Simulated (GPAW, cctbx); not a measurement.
## MgPd3: what bonding does to one electron reflection, worked out

MgPd3, Pm-3m (no. 221), a = 3.9689 Å, b = 3.9689 Å, c = 3.9689 Å, α = 90.00°, β = 90.00°, γ = 90.00°.

```csv
atom,mult.,x,y,z
Pd1,3,0,1/2,1/2
Mg1,1,0,0,0
```

The structure was built from the Cu3Au structure type, with a starting volume within about 10 % of a database entry's, and then relaxed; it need not be the stable form.

A DFT run (GPAW, PBE, 450 eV, 6×6×6 k-points, Fermi–Dirac width 0.1 eV) gives the static X-ray structure factor of 010 as 31.541 e for the conventional cell; superposed free atoms give 31.698 e. **Problem.** Find the Fourier component V of the crystal potential and the two-beam extinction distance at 80 kV in both cases.

## 1. Geometry

The cell volume is Ω = 62.52 Å³ and d(010) = 3.9689 Å, so g = 1/d = 0.2520 Å⁻¹.

## 2. The nuclei

Electrons feel nuclei as well as electrons, so the nuclear charges are summed with the same phases.

Phase sums Σ exp(2πi h·x), turned so that the total is real and positive: Pd +1.000, Mg -1.000. Then F_Z = 46 × (+1.000) + 12 × (-1.000) = 34.00 e. The electron term has the same sign for this reflection.

## 3. Mott–Bethe

Poisson's equation, term by term, gives V = (e/4πε₀)(F_Z − F)/(πΩg²), with e/4πε₀ = 14.3996 V Å.

The prefactor is 14.3996 × 3.9689²/(π × 62.52) = 1.15489 V per electron. Free atoms: (34.00 − 31.698) × 1.15489 = 2.659 V. Crystal: (34.00 − 31.541) × 1.15489 = 2.840 V. F changes by -0.50 % and V by +6.8 %: the same 0.16 e is measured against F_Z − F = 2.3 e in place of F = 31.7 e.

## 4. Extinction distance

In the two-beam case ξ = 1/(λU) with U = 2γm₀eV/h², that is ξ = 150.41 V Å²/(γλV).

At 80 kV, λ = 0.04176 Å and γ = 1.1566. Free atoms: ξ = 1171 Å. Crystal: ξ = 1097 Å. The thickness fringes go as sin²(πt/ξ), so the two patterns slip by a quarter of a period when t|1/ξ₁ − 1/ξ₀| = 1/4, at t ≈ 429 nm. Thermal motion, absorption and many-beam coupling, left out here, change a real pattern.

## 5. Answer

V(010) is 2.84 V against 2.66 V, and ξ is 1097 against 1171 Å. Limits: static atoms, two beams.

Wall times of the underlying runs (MgPd3), on shared hosts:

| program | run | level | atoms | k-mesh | cutoff | hardware | wall time |
| --- | --- | --- | --- | --- | --- | --- | --- |
| GPAW | relaxation | PBE | 4 | 5×5×5 | 570 eV | 4 MPI ranks of Arm Neoverse N1 | 29 s |
| GPAW | SCF and density | PBE | 4 | 6×6×6 | 450 eV | 4 MPI ranks of Arm Neoverse N1 | 16 s |
| cctbx | structure factors | – | – | – | – | 1 thread of Arm Neoverse N1 | 0.41 s |

Each time is that of one step. Some steps read the files of earlier runs, which need not all be listed here.

[Outputs are excerpts: Python notices, other lines and further rows are left out; steps that failed or that the build refused (PBEsol, TPSS) are not shown.]

[Logs are printed without paths, hosts, clocks, repeated set-up lines and the standing remarks that a program may print on its own settings, such as how far it seeks lower states.]
